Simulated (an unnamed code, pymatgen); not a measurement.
**What does Ca₃RuS₄ look like in a diffractometer?**

Space group Pmmm (no. 47), a = 3.8955 Å, b = 5.5365 Å, c = 7.6132 Å.

| site | atom | x | y | z |
| --- | --- | --- | --- | --- |
| 1e | Ru | 0 | 1/2 | 0 |
| 2s | Ca | 1/2 | 0 | 0.7599 |
| 1g | Ca | 0 | 1/2 | 1/2 |
| 2t | S | 1/2 | 1/2 | 0.2073 |
| 1a | S | 0 | 0 | 0 |
| 1c | S | 0 | 0 | 1/2 |

A made-up structure: cell and coordinates come from a PBE relaxation of a made-up starting structure.

Predict the lines for Cu Kα1 X-rays, λ = 1.54056 Å, 10° to 50° (lines of intensity 1 or more), with isotropic B of 0.33 Å² (Ru), 0.29 Å² (Ca) and 0.45 Å² (S).

```tsv
2θ (°)	d (Å)	I	hkl
11.614	7.6132	34.4	001
15.995	5.5365	8.5	010
19.811	4.4777	15.7	011
22.809	3.8955	3.8	100
23.349	3.8066	4.9	002
25.667	3.4679	2.1	101
27.983	3.1859	11.4	110
28.431	3.1367	13.1	012
30.389	2.9390	4.6	111
32.312	2.7683	55.6	020
32.870	2.7226	100.0	102
34.444	2.6016	4.9	021
36.756	2.4431	3.2	112
39.919	2.2565	1.7	120
40.248	2.2388	2.3	022
41.714	2.1635	1.3	121
42.478	2.1263	5.8	103
45.667	1.9850	5.2	113
46.591	1.9477	17.9	200
46.760	1.9411	67.0	122
47.745	1.9033	13.4	004
48.185	1.8870	1.8	201
```

The strongest lines are 102 at 32.87°, 122 at 46.76° and 020 at 32.31°. These are simulated lines (pymatgen; kinematic powder X-ray diffraction, neutral independent atoms without anomalous dispersion, Lorentz-polarisation factor of an unpolarised beam without monochromator).

Intensity goes as |F|² × multiplicity × Lorentz-polarisation factor, with F = Σ f exp(−B s²) × Σ exp 2πi(hx + ky + lz) over the elements, s = sin θ/λ (f in electrons):

| hkl | s (Å⁻¹) | Ru: f·T × phase sum | Ca: f·T × phase sum | S: f·T × phase sum | abs F | m | LP | I |
| --- | --- | --- | --- | --- | --- | --- | --- | --- |
| 102 | 0.184 | 35.47 × (1.00) | 14.61 × (2.98) | 11.39 × (3.72) | 121.4 | 4 | 22.2 | 100.0 |
| 002 | 0.131 | 38.72 × (1.00) | 16.23 × (-0.98) | 13.08 × (0.28) | 26.4 | 2 | 46.0 | 4.9 |
| 120 | 0.222 | 33.30 × (1.00) | 13.48 × (-1.00) | 10.34 × (0.00) | 19.8 | 4 | 14.5 | 1.7 |

For 102, |F| is 97 % of what all atoms in phase would give; for 120 it is 17 %.

Run times and hardware (Ca3RuS4), all on 4 threads of Intel Xeon Platinum 8375C at 2.90GHz (Ice Lake), shared host:

| program | run | level | atoms | k-mesh | cutoff | wall time |
| --- | --- | --- | --- | --- | --- | --- |
| pymatgen | X-ray powder pattern | – | – | – | – | 1.1 s |
| unnamed code | cell relaxation | PBE | 8 | 7×5×4 | 420 eV | 22 s |

[Logs are printed without paths, hosts, clocks, repeated set-up lines and the standing remarks that a program may print on its own settings, such as how far it seeks lower states.]

[A formula made up here can match a known compound.]
